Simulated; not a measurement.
**linear P chain: one bond drawn out**

Aim: how does the conductance of a linear P chain fall as one bond is opened?

Method: DFT PBE, plane waves, PAW; relaxation of a chain's period, in the first sound run; inputs show where later runs differ.

## (1) The starting structure

The cell holds 1 atom: 1 P. Its edges and angles: a = 7.500 Å, b = 7.500 Å, c = 1.990 Å, α = 90.0°, β = 90.0°, γ = 90.0°. Vacuum lies along a and b. The structure's axis is c.

## (2) The relaxed wire

Band widths follow the bond lengths, so the chain is relaxed first. The atoms and the third cell vector are free; the box across stays fixed as vacuum. Moments are seeded so that a magnetic state can form if it lies lower. A Fermi-Dirac smearing is set since the result may be a metal. The pressure printed is a third of the stress's trace over the whole box, vacuum included; only the stress along the axis is relaxed.

input.yaml

```yaml
crystal:
  lattice:
    - [7.5, 0.0, 0.0]
    - [0.0, 7.5, 0.0]
    - [0.0, 0.0, 1.9902]
  atoms:
    - { symbol: P, position: [0.5, 0.5, 0.0], spin: 0.3 }
magnetization:
  spin_polarized: true
kpoints:
  mp_grid: { grid: [1, 1, 41] }
scf:
  occupations: { method: fermi_dirac, width: 0.05 }
hamiltonian:
  xc: pbe
relax:
  cell: { fix: [a, b, alpha, beta, gamma] }
  max_steps: 60
```

On the command line:

```sh
$ dft run input.yaml --threads 4 --pin off --max-ram 8192MiB --backend cpu --events-out ev --progress --plain --runs-dir out
```

Numbers of over 12 decimals in the logs are rounded to 6 here.

The log of the run:

```text
Engine: dft, x86_64-unknown-linux-gnu
Pseudopotentials: kind: paw
Pseudopotential: P, paw, valence charge 5, recommended cutoff 420 eV (normal), P.paw
Functional definition: PBE
  parameter kappa = 0.804
  parameter beta = 0.066725
  exchange = pbe_x(kappa = kappa, mu = beta*pi^2/3)
  correlation = pbe_c(beta = beta)
Crystal: 1 atoms, lattice volume = 111.949 Å³
Basis set: ecut = 420 eV, 2199 PW (Γ), exchange–correlation on 108×108×30 points (8 copies of the dense FFT grid, shifted against one another)
Bands: 7, of which v1, the nominal top of the filled ones, is band 3 counted from 1 (2 counted from 0)
Symmetry: 16 space group operations
Space group: P4/mmm (ITA 123), of the structure as read, at distance tolerance 4.8e-5 Å
Magnetic group: BNS 123.339 (UNI 999), of the structure as read, at distance tolerance 4.8e-5 Å
k-points: 21 of 41
Non-local potential: P, projectors of the file, l = 0: 2, l = 1: 2, l = 2: 2
PAW form: soft (Blöchl's): semilocal exchange-correlation on the pseudo side does not see the compensation charge
PAW one-centre angular grid: P, 110 points (default); XC on 64 Gauss nodes
Initial density: superposition of atomic densities (neutral atoms: chi_scale 0, normalization atom)
Starting moments: Σ|m| = 0.3 μB on 1 of 1 site
Initial wavefunctions: pseudopotential atomic-orbital guess
Functional: x = pbe(κ = 0.804, μ = 0.219515), c = pbe(β = 0.066725)
SCF iter   1: F=—  HF=-754.494846 eV  |F-HF|=—  |Δ(HF+E_count)|=         —  Δρ=8.16e-3 (↑5.52e-3 ↓8.16e-3)  dr2=2.60e-1  dr2_m=9.56e-3  M=0.063 μB ∫|m|=0.065 μB  β_m=0.30  ethr=3.10e-3  ⟨swp⟩=6.6  Hψ=3159  notcnv=0
preconditioner: auto → none  [insulator: Δε(μ)=0.221 eV  Ē_g=10.056 eV  σ=0.050 eV  W_gap=0.75  n_scr=8 (ndim 8)  ℏωp=6.9 eV  f_vac=0.594  D(μ)=0.56/eV (n_scr^D=4)  ε∞_Penn≈1.5]
SCF iter   2: F=—  HF=-754.418338 eV  |F-HF|=—  |Δ(HF+E_count)|=   7.65e-2  Δρ=4.97e-3 (↑3.41e-3 ↓4.97e-3)  dr2=7.86e-2  dr2_m=4.58e-3  M=0.066 μB ∫|m|=0.067 μB  β_m=0.30  ethr=3.10e-3  ⟨swp⟩=1.6  Hψ=679  notcnv=0  defer=1
SCF iter   3: F=—  HF=-754.391396 eV  |F-HF|=—  |Δ(HF+E_count)|=   2.69e-2  Δρ=2.12e-3 (↑2.12e-3 ↓1.51e-3)  dr2=3.75e-3  dr2_m=2.57e-3  M=0.065 μB ∫|m|=0.066 μB  β_m=0.30  ethr=1.57e-3  ⟨swp⟩=2.8  Hψ=596  notcnv=0  defer=4
SCF iter   4: F=—  HF=-754.393382 eV  |F-HF|=—  |Δ(HF+E_count)|=   1.99e-3  Δρ=1.67e-3 (↑9.22e-4 ↓1.67e-3)  dr2=3.86e-3  dr2_m=1.38e-3  M=0.059 μB ∫|m|=0.059 μB  β_m=0.30  ethr=7.50e-5  ⟨swp⟩=2.6  Hψ=621  notcnv=0  defer=11
SCF iter   5: F=—  HF=-754.392675 eV  |F-HF|=—  |Δ(HF+E_count)|=   7.07e-4  Δρ=9.22e-4 (↑9.22e-4 ↓9.10e-4)  dr2=1.41e-5  dr2_m=8.56e-4  M=0.053 μB ∫|m|=0.053 μB  β_m=0.30  ethr=7.50e-5  ⟨swp⟩=2.4  Hψ=530  notcnv=0  defer=11
SCF iter   6: F=—  HF=-754.393232 eV  |F-HF|=—  |Δ(HF+E_count)|=   5.57e-4  Δρ=7.37e-4 (↑7.19e-4 ↓7.37e-4)  dr2=2.72e-6  dr2_m=5.43e-4  M=0.047 μB ∫|m|=0.047 μB  β_m=0.30  ethr=2.82e-7  ⟨swp⟩=2.6  Hψ=435  notcnv=0  defer=10
SCF iter   7: F=—  HF=-754.393590 eV  |F-HF|=—  |Δ(HF+E_count)|=   3.58e-4  Δρ=5.93e-4 (↑5.93e-4 ↓5.91e-4)  dr2=3.52e-8  dr2_m=3.59e-4  M=0.042 μB ∫|m|=0.042 μB  β_m=0.30  ethr=5.44e-8  ⟨swp⟩=2.3  Hψ=411  notcnv=0  defer=10
Mixer restart at iter 7: flushing history
spin-set hold released at iteration 7 (site moments contracting): the magnetisation degrees of freedom join the quasi-Newton model from the next iteration; the mixer history was flushed
SCF iter   8: F=—  HF=-754.393829 eV  |F-HF|=—  |Δ(HF+E_count)|=   2.39e-4  Δρ=4.89e-4 (↑4.89e-4 ↓4.88e-4)  dr2=1.29e-8  dr2_m=2.45e-4  M=0.037 μB ∫|m|=0.037 μB  β_m=0.46  ethr=7.04e-10  ⟨swp⟩=3.8  Hψ=548  notcnv=0  defer=10
SCF iter   9: F=—  HF=-754.394325 eV  |F-HF|=—  |Δ(HF+E_count)|=   4.96e-4  Δρ=1.87e-4 (↑1.87e-4 ↓1.87e-4)  dr2=4.11e-10  dr2_m=3.59e-5  M=0.017 μB ∫|m|=0.017 μB  β_m=0.82  ethr=2.58e-10  ⟨swp⟩=4.4  Hψ=620  notcnv=0  defer=10
SCF iter  10: F=—  HF=-754.394429 eV  |F-HF|=—  |Δ(HF+E_count)|=   1.04e-4  Δρ=3.05e-5 (↑3.04e-5 ↓3.05e-5)  dr2=1.17e-11  dr2_m=9.51e-7  M=0.003 μB ∫|m|=0.003 μB  β_m=0.91  ethr=8.21e-12  ⟨swp⟩=5.7  Hψ=750  notcnv=0  defer=10
SCF iter  11: F=—  HF=-754.394432 eV  |F-HF|=—  |Δ(HF+E_count)|=   2.80e-6  Δρ=1.11e-5 (↑1.11e-5 ↓1.11e-5)  dr2=9.82e-12  dr2_m=1.27e-7  M=-0.001 μB ∫|m|=0.001 μB  β_m=0.95  ethr=1.00e-12  ⟨swp⟩=5.7  Hψ=903  notcnv=0
SCF iter  12: F=—  HF=-754.394432 eV  |F-HF|=—  |Δ(HF+E_count)|=   3.45e-7  Δρ=2.21e-6 (↑2.21e-6 ↓2.19e-6)  dr2=1.48e-12  dr2_m=4.97e-9  M=-0.000 μB ∫|m|=0.000 μB  β_m=0.98  ethr=1.00e-12  ⟨swp⟩=4.3  Hψ=764  notcnv=0
SCF iter  13: F=—  HF=-754.394432 eV  |F-HF|=—  |Δ(HF+E_count)|=   1.40e-8  Δρ=2.21e-7 (↑2.12e-7 ↓2.21e-7)  dr2=5.26e-13  dr2_m=4.80e-11  M=-0.000 μB ∫|m|=0.000 μB  β_m=0.99  ethr=1.00e-12  ⟨swp⟩=3.4  Hψ=671  notcnv=0
SCF iter  14: F=-754.394432 eV  HF=-754.394432 eV  |F-HF|=3.41e-13  |Δ(HF+E_count)|=  1.36e-10  Δρ=1.36e-8 (↑1.36e-8 ↓6.36e-9)  dr2=4.13e-13  dr2_m=6.79e-14  M=-0.000 μB ∫|m|=0.000 μB  ethr=1.00e-12  ⟨swp⟩=2.5  Hψ=556  notcnv=0
WARN: the starting moments were not kept: the SCF closed with an absolute magnetisation of 7.8e-7 μB, where they sum to 0.3 μB in size (1 site). That is at most 0.1 of that sum. Measured as dr2_m measures the in/out step, that magnetisation stands 1.5e-13 eV from none, at or under the dr2_threshold of 1.0e-7 eV: it is no larger than a step whose dr2_m would equal this threshold. The system may hold no moment; this SC [...]
SCF 1 converged in 14 iterations: F = -754.394432 eV  dr2 = 4.13e-13
  greatest PAW one-centre occupation: 0.819 electrons in one spin orbital (limit 2), on the P atom at site 0 (counted from 0), in its partial waves of l = 0
relax step   1: F+E_penalty+E_count = -754.39443205 eV  Δ(F+E_penalty+E_count) = +0.000e0 eV  max|allowed force component| = 0.000e0 eV/Å  Δτ_max = 0.0000 Å  P = +2.095 GPa  Ω = 111.949 Å³  fix = [a, b, alpha, beta, gamma]  reactions: a +0.084, b +0.084 GPa  (14 SCF iters, dr2 threshold 1.00e-7 eV, accepted)
Crystal: 1 atoms, lattice volume = 116.414 Å³
Basis set: ecut = 420 eV, 2279 PW (Γ), exchange–correlation on 108×108×30 points (8 copies of the dense FFT grid, shifted against one another)
Initial density: handed on by an earlier stage of this run
Starting moments: Σ|m| = 0.3 μB on 1 of 1 site; this step starts from the density that it was given
Initial wavefunctions: those handed on with the density
iter 1 solved again at ethr=2.12e-4 eV; its pass at ethr=3.10e-3 eV (dr2=1.06e-2 eV) is discarded
[...]
SCF iter   2: F=—  HF=-754.516775 eV  |F-HF|=—  |Δ(HF+E_count)|=   9.20e-4  Δρ=3.66e-4 (↑2.98e-4 ↓3.66e-4)  dr2=7.57e-4  dr2_m=2.55e-6  M=-0.001 μB ∫|m|=0.001 μB  β_m=0.47  ethr=5.10e-5  ⟨swp⟩=2.0  Hψ=367  notcnv=0
SCF iter   3: F=—  HF=-754.516450 eV  |F-HF|=—  |Δ(HF+E_count)|=   3.24e-4  Δρ=4.46e-5 (↑3.47e-5 ↓4.46e-5)  dr2=4.34e-6  dr2_m=3.59e-7  M=-0.000 μB ∫|m|=0.000 μB  β_m=0.62  ethr=1.51e-5  ⟨swp⟩=2.2  Hψ=394  notcnv=0
SCF iter   4: F=—  HF=-754.516450 eV  |F-HF|=—  |Δ(HF+E_count)|=   1.34e-7  Δρ=1.16e-5 (↑6.73e-6 ↓1.16e-5)  dr2=2.53e-7  dr2_m=3.42e-8  M=-0.000 μB ∫|m|=0.000 μB  β_m=0.69  ethr=8.69e-8  ⟨swp⟩=2.9  Hψ=447  notcnv=0
iter 5 did not close the SCF: its close was put off for a magnetic moment that had not settled (scf_convergence_deferred on its scf_iter line)
SCF iter   5: F=-754.516450 eV  HF=-754.516450 eV  |F-HF|=4.82e-9  |Δ(HF+E_count)|=   2.05e-8  Δρ=1.96e-6 (↑1.96e-6 ↓1.40e-6)  dr2=3.24e-9  dr2_m=2.36e-9  M=-0.000 μB ∫|m|=0.000 μB  β_m=0.83  ethr=2.00e-9  ⟨swp⟩=5.0  Hψ=817  notcnv=0
iter 6 did not close the SCF: its close was put off for a magnetic moment that had not settled (scf_convergence_deferred on its scf_iter line)
SCF iter   6: F=-754.516450 eV  HF=-754.516450 eV  |F-HF|=3.47e-11  |Δ(HF+E_count)|=   6.23e-9  Δρ=1.93e-7 (↑1.83e-7 ↓1.93e-7)  dr2=4.79e-11  dr2_m=3.11e-11  M=-0.000 μB ∫|m|=0.000 μB  β_m=0.91  ethr=6.47e-11  ⟨swp⟩=1.5  Hψ=862  notcnv=0
SCF iter   7: F=-754.516450 eV  HF=-754.516450 eV  |F-HF|=9.09e-13  |Δ(HF+E_count)|=  6.03e-11  Δρ=2.22e-8 (↑2.22e-8 ↓2.10e-8)  dr2=3.33e-13  dr2_m=4.61e-13  M=-0.000 μB ∫|m|=0.000 μB  ethr=1.00e-12  ⟨swp⟩=1.0  Hψ=816  notcnv=0
the starting moments were not kept: the SCF closed with an absolute magnetisation of 5.8e-7 μB, where they sum to 0.3 μB in size (1 site). That is at most 0.1 of that sum. Measured as dr2_m measures the in/out step, that magnetisation stands 5.6e-14 eV from none, at or under the dr2_threshold of 1.0e-7 eV: it is no larger than a step whose dr2_m would equal this threshold.
SCF 3 converged in 7 iterations: F = -754.516450 eV  dr2 = 3.33e-13
  greatest PAW one-centre occupation: 0.822 electrons in one spin orbital (limit 2), on the P atom at site 0 (counted from 0), in its partial waves of l = 0
relax step   3: F+E_penalty+E_count = -754.51645023 eV  Δ(F+E_penalty+E_count) = -9.159e-3 eV  max|allowed force component| = 0.000e0 eV/Å  Δτ_max = 0.0000 Å  P = +0.014 GPa  Ω = 118.246 Å³  energy of the carried Pulay correction = -1.537e-4 eV  fix = [a, b, alpha, beta, gamma]  reactions: a +0.086, b +0.086 GPa  (7 SCF iters, dr2 threshold 1.00e-7 eV, accepted)
[...]
relax step   4: F+E_penalty+E_count = -754.51650575 eV  Δ(F+E_penalty+E_count) = -5.552e-5 eV  max|allowed force component| = 0.000e0 eV/Å  Δτ_max = 0.0000 Å  P = +0.054 GPa  Ω = 118.123 Å³  energy of the carried Pulay correction = -1.508e-4 eV  fix = [a, b, alpha, beta, gamma]  reactions: a +0.086, b +0.086 GPa  (6 SCF iters, dr2 threshold 4.11e-8 eV, accepted)
Initial wavefunctions: pseudopotential atomic-orbital guess (no wavefunctions were taken with the density)
iter 1 solved again at ethr=8.70e-7 eV; its pass at ethr=3.10e-3 eV (dr2=4.35e-5 eV) is discarded
SCF iter   1: F=—  HF=-754.516921 eV  |F-HF|=—  |Δ(HF+E_count)|=         —  Δρ=2.15e-5 (↑2.15e-5 ↓2.15e-5)  dr2=2.06e-7  dr2_m=4.57e-14  M=0.000 μB ∫|m|=0.000 μB  β_m=0.30  ethr=8.70e-7  ⟨swp⟩=3.4  Hψ=4020  notcnv=0
preconditioner: auto → none  [insulator: Δε(μ)=0.436 eV  Ē_g=10.241 eV  σ=0.050 eV  W_gap=0.87  n_scr=8 (ndim 8)  ℏωp=7.1 eV  f_vac=0.627  D(μ)=0.44/eV (n_scr^D=0)  ε∞_Penn≈1.5]
SCF iter   2: F=—  HF=-754.516921 eV  |F-HF|=—  |Δ(HF+E_count)|=   6.58e-7  Δρ=1.51e-5 (↑1.51e-5 ↓1.51e-5)  dr2=1.02e-7  dr2_m=3.15e-14  M=0.000 μB ∫|m|=0.000 μB  β_m=0.65  ethr=4.12e-9  ⟨swp⟩=2.3  Hψ=412  notcnv=0
SCF iter   3: F=—  HF=-754.516922 eV  |F-HF|=—  |Δ(HF+E_count)|=   8.22e-7  Δρ=6.57e-7 (↑6.54e-7 ↓6.57e-7)  dr2=1.26e-9  dr2_m=2.19e-14  M=0.000 μB ∫|m|=0.000 μB  β_m=0.56  ethr=2.03e-9  ⟨swp⟩=2.0  Hψ=400  notcnv=0
SCF iter   4: F=—  HF=-754.516922 eV  |F-HF|=—  |Δ(HF+E_count)|=   1.25e-9  Δρ=3.04e-7 (↑3.02e-7 ↓3.04e-7)  dr2=2.93e-10  dr2_m=1.12e-14  M=0.000 μB ∫|m|=0.000 μB  β_m=0.78  ethr=2.52e-11  ⟨swp⟩=1.8  Hψ=327  notcnv=0
SCF iter   5: F=-754.516922 eV  HF=-754.516922 eV  |F-HF|=1.25e-12  |Δ(HF+E_count)|=   2.26e-7  Δρ=5.26e-8 (↑5.26e-8 ↓5.26e-8)  dr2=9.88e-12  dr2_m=1.49e-16  M=0.000 μB ∫|m|=0.000 μB  ethr=1.00e-12  ⟨swp⟩=5.3  Hψ=1260  notcnv=0
the starting moments were not kept: the SCF closed with an absolute magnetisation of 5.6e-9 μB, where they sum to 0.3 μB in size (1 site). That is at most 0.1 of that sum. Measured as dr2_m measures the in/out step, that magnetisation stands 7.3e-18 eV from none, at or under the dr2_threshold of 1.0e-11 eV: it is no larger than a step whose dr2_m would equal this threshold.
SCF 5 converged in 5 iterations: F = -754.516922 eV  dr2 = 9.88e-12
relax step   5: F+E_penalty+E_count = -754.51692244 eV  Δ(F+E_penalty+E_count) = -4.167e-4 eV  max|allowed force component| = 0.000e0 eV/Å  Δτ_max = 0.0000 Å  P = +0.062 GPa  Ω = 118.123 Å³  fix = [a, b, alpha, beta, gamma]  reactions: a +0.089, b +0.089 GPa  stress off target by 8.12e-3 GPa on what of the cell is left free  SCF on the basis re-selected at this cell (its energy is not comparable with the rows above)  (5 SCF iters)
basis re-selected at this cell: Δ(F+E_penalty+E_count) = -4.167e-4 eV, ΔP = +0.007 GPa vs the last step (what re-selecting the basis moved, of the pressure what is left beyond the Pulay correction that the steps carried, after the strain that the cell walked since its last selection, with what the two solves' SCF thresholds leave and, on support functions, any second-order correction that the steps lacked; it is no measure of the basis error at this ecutwfc). This SCF's stress stands 8.12e-3 GPa from its target on what of the cell is left free (relax.cell.stress_tol is 5.00e-2 GPa) and its largest allowed force component is 0.00e0 eV/Å (relax.f_tol is 1.00e-2 eV/Å): [rest of the remark cut]
SCF converged after 5 iterations
Magnetization: 0.0000 μB (2.5000 up, 2.5000 down)
Absolute magnetization: 0.0000 μB (∫|ρ↑−ρ↓|, with the PAW one-centre terms)
Spin contamination: 0.0000 ħ² per cell (⟨S²⟩ above its minimum at these occupations)
Per-site moments (μB) at R_I (Å): [(1.4767330687603133e-9, 0.866234)]
Free energy (F): -754.516922 eV
Harris-Foulkes:  -754.516922 eV  (|F-HF|=1.25e-12)
Internal energy: -754.513098 eV  (E = F + TS)
E sigma→0 (E₀):  -754.515010 eV
Entropy (-TS):   -0.003825 eV (-3.825 meV/atom)
Fermi energy:    -3.545938 eV
--- Per-component energies (eV) ---
  E_band       = -43.694657
  E_kinetic    = 67.888794
  E_local      = -322.529691  (includes V_loc(G=0)·N_el)
  E_nonlocal   = 34.152648
  E_hartree    = 121.280364
  E_xc         = -59.645207
  E_vxc        = -58.217623  (∫ρ·V_xc dr)
  E_paw        = -569.349331  (= ΣΔE_a)
  E_vpaw       = -7.549510  (= ΣTr[D̂ρ^β])
  E_aug_tail   = 0.000003  (compensation charges beyond the density's cutoff)
  E_ewald      = -26.310677
  E_smearing   = -0.003825  (= −TS)
  E_closure    = 0.000000  (closes the sum)
  Σ components = -754.516922   (vs F -754.516922, Δ=0.00e0)
--- Forces (eV/Å), atoms counted from 1 ---
  atom   1  P      0.00000000     0.00000000     0.00000000
  max |Σ_I F_I| component: 7.89e-31 eV/Å
--- Stress (GPa, compression-positive) ---
        0.088574       0.000000       0.000000
        0.000000       0.088574       0.000000
        0.000000       0.000000       0.008116
  P = ⅓ Tr σ = 0.0618 GPa (0.618 kbar)
--- Relaxed structure (4 steps of the walk, 4 accepted, 1 SCFs on fresh bases) ---
  F+E_penalty+E_count = -754.51692244 eV   max|allowed force component| = 0.000e0 eV/Å   (the final SCF, on the basis selected at the relaxed cell)
  cell:  # Å, volume = 118.1228 Å³
    - [7.5, 0.0, 0.0]
    - [0.0, 7.5, 0.0]
    - [0.0, 0.0, 2.099960]
  atoms:
    - { symbol: P, position: [0.5, 0.5, 0.0] }
```

Wall time 2 s (4 threads of Intel Xeon Gold 6455B (Sapphire Rapids), shared host); peak memory 0.41 GiB.

Step by step:

| step | energy less that of the first step (eV) | largest force component (eV/Å) | pressure (GPa) | volume (Å³) |
| --- | --- | --- | --- | --- |
| 1 | 0.0000 | 0.0000 | 2.10 | 111.95 |
| 2 | -0.1129 | 0.0000 | 0.65 | 116.41 |
| 3 | -0.1220 | 0.0000 | 0.01 | 118.25 |
| 4 | -0.1221 | 0.0000 | 0.05 | 118.12 |
| 5* | -0.1225 | 0.0000 | 0.06 | 118.12 |

Relaxation steps marked * repeat the geometry before them on a plane-wave basis chosen anew for their cell, so energy and pressure can jump there.

| cell as run | before | after | change |
| --- | --- | --- | --- |
| c (Å) | 1.990 | 2.100 | +5.5 % |

The relaxed structure:

```
P
1.0
     7.50000    0.00000    0.00000
     0.00000    7.50000    0.00000
     0.00000    0.00000    2.09996
P
1
Direct
  0.50000 0.50000 0.00000
```

This step gave:

- energy at zero smearing: -754.5150 eV
- cell length along the wire: 2.100 Å

The cell's length comes to 2.100 Å with no moment.

## (3) The perfect wire

This step: DFT PBE, plane waves, PAW; channels and complex bands of a perfect chain.

At the relaxed period the Bloch states of the perfect chain are found at each energy: those that move forward count the open channels, and those that decay describe how a disturbance dies away inside the wire itself. An energy step of 0.035 eV is under the 0.039 eV that the program asks for its thermal average at 300 K.

input.yaml

```yaml
crystal:
  lattice:
    - [7.5, 0.0, 0.0]
    - [0.0, 7.5, 0.0]
    - [0.0, 0.0, 2.0999602204]
  atoms:
    - { symbol: P, position: [0.5, 0.5, 0.0] }
kpoints:
  mp_grid: { grid: [1, 1, 39] }
scf:
  occupations: { method: fermi_dirac, width: 0.05 }
hamiltonian:
  xc: pbe
output:
  transmission:
    e_range: [-2, 2]
    de: 0.035
    kmesh: [1, 1]
    reduced_basis: true
    leads: [[0, 0]]
```

The log of the run:

```text
[...]
Crystal: 1 atoms, lattice volume = 118.123 Å³
Basis set: ecut = 420 eV, 2335 PW (Γ)
Bands: 7, of which v1, the nominal top of the filled ones, is band 3 counted from 1 (2 counted from 0)
Symmetry: 16 space group operations
[...]
k-points: 20 of 39
[...]
SCF iter   1: F=—  HF=-754.508641 eV  |F-HF|=—  |Δ(HF+E_count)|=         —  Δρ=1.72e-3  dr2=3.59e-3  ethr=1.77e-3  ⟨swp⟩=6.5  Hψ=1444  notcnv=0
[...]
SCF iter   6: F=-754.515926 eV  HF=-754.515926 eV  |F-HF|=1.68e-11  |Δ(HF+E_count)|=   3.30e-9  Δρ=1.18e-7  dr2=1.97e-11  ethr=7.28e-11  ⟨swp⟩=3.0  Hψ=659  notcnv=0
SCF 1 converged in 6 iterations: F = -754.515926 eV  dr2 = 1.97e-11
[...]
transmission: 3 of 18 steps passed
transmission: 6 of 18 steps passed
[...]
transmission: 18 of 18 steps passed
SCF converged after 6 iterations
Free energy (F): -754.515926 eV
[...]
Internal energy: -754.511865 eV  (E = F + TS)
E sigma→0 (E₀):  -754.513895 eV
Entropy (-TS):   -0.004062 eV (-4.062 meV/atom)
Fermi energy:    -3.447735 eV
[...]
--- Band table (eV; the first three rows and the last of 20) ---
[...]
--- Transmission ---
  basis      : 497 plane waves across, 3 finite elements along
  points     : 1, standing for a mesh of 1 x 1
  filling    : by the input's occupations and mesh, since the crystals that have channels conduct as metals do. If one of these is a semiconductor, that mesh has misplaced its level
  energies   : 115 from -2.000000 to 1.990000 eV about the Fermi level, 0.035000 eV apart; the leads are filled to 0.000000 eV, and channels, transmission and decay are at -0.005000 eV
  crystal 0  : P1, at the sites [0, 0], period 2.1000 Å: whole cells are its period
    offset         : up to 0.0000 Å between an atom of the period and one for which it stands
    filled         : 31.3 meV over the level at which it is neutral
    channels       : 3.000000e0 a spin
    conductance    : 4.1323e14 S/m² at 300 K; may be off by some 0.0 % by where its bands' edges are placed, 0.0 % from the distance to neutral
```

It took 3 s on 4 threads; peak memory 0.45 GiB; 8.9 s of CPU time.

The column dr2 measures how far the density is from self-consistency, as an energy; F and HF (Harris–Foulkes) agree once it is small.

This step gave:

```yaml
energy_at_zero_smearing: -754.5139 eV
channels_at_the_energy_nearest_the_fermi_level_one_spin: 3
conductance_of_the_lead_as_this_run_defines_it: 3.000 G₀
band_gap: 0 eV
```

The open channels of the lead, one spin stays at 3 for energy from -2 to 1.99 eV.

The slowest values at each energy, most degenerate partners merged, listed up to 1.5 1/Å. Im kz of the slowest decaying states against energy, zero at the Fermi level:

| energy (eV) | decay 1 (Å⁻¹) | decay 2 (Å⁻¹) | decay 3 (Å⁻¹) | decay 4 (Å⁻¹) |
| --- | --- | --- | --- | --- |
| -2.0000 | 1.24 | 1.40 | 1.49 | - |
| -1.7550 | 1.22 | 1.38 | 1.47 | - |
| -1.5100 | 1.19 | 1.36 | 1.45 | - |
| -1.2650 | 1.16 | 1.33 | 1.43 | 1.49 |
| -0.9850 | 1.13 | 1.30 | 1.40 | 1.47 |
| -0.7400 | 1.10 | 1.28 | 1.38 | 1.45 |
| -0.4950 | 1.07 | 1.25 | 1.35 | 1.42 |
| -0.2500 | 1.04 | 1.23 | 1.33 | 1.40 |
| -0.0050 | 1.01 | 1.20 | 1.31 | 1.38 |
| 0.2400 | 0.976 | 1.17 | 1.28 | 1.35 |
| 0.4850 | 0.942 | 1.15 | 1.26 | 1.33 |
| 0.7650 | 0.902 | 1.11 | 1.23 | 1.30 |
| 1.0100 | 0.865 | 1.08 | 1.20 | 1.28 |
| 1.2550 | 0.826 | 1.05 | 1.17 | 1.25 |
| 1.5000 | 0.786 | 1.02 | 1.14 | 1.22 |
| 1.7450 | 0.743 | 0.991 | 1.11 | 1.20 |

By hand: the program gives 4.1323 × 10^14 S/m² over the cell's cross-section of 56.25 Å² = 5.625 × 10^-19 m², so one cell conducts 2.324 × 10^-4 S. Divided by G0 = 2e²/h = 7.748 × 10^-5 S this is 3.00 G0, a resistance of 4.30 kΩ.

At the computed energy nearest the Fermi level there are 3 channels a spin, and the thermal average gives 3.00 G₀.

(Continued in part 2 of 4.)

[Logs are printed without paths, hosts, clocks, repeated set-up lines and the standing remarks that a program may print on its own settings, such as how far it seeks lower states.]

[Hosts, paths, dates, database ids (printed as entryN), source tags and the programs' standing remarks are cut or masked in the printed files.]
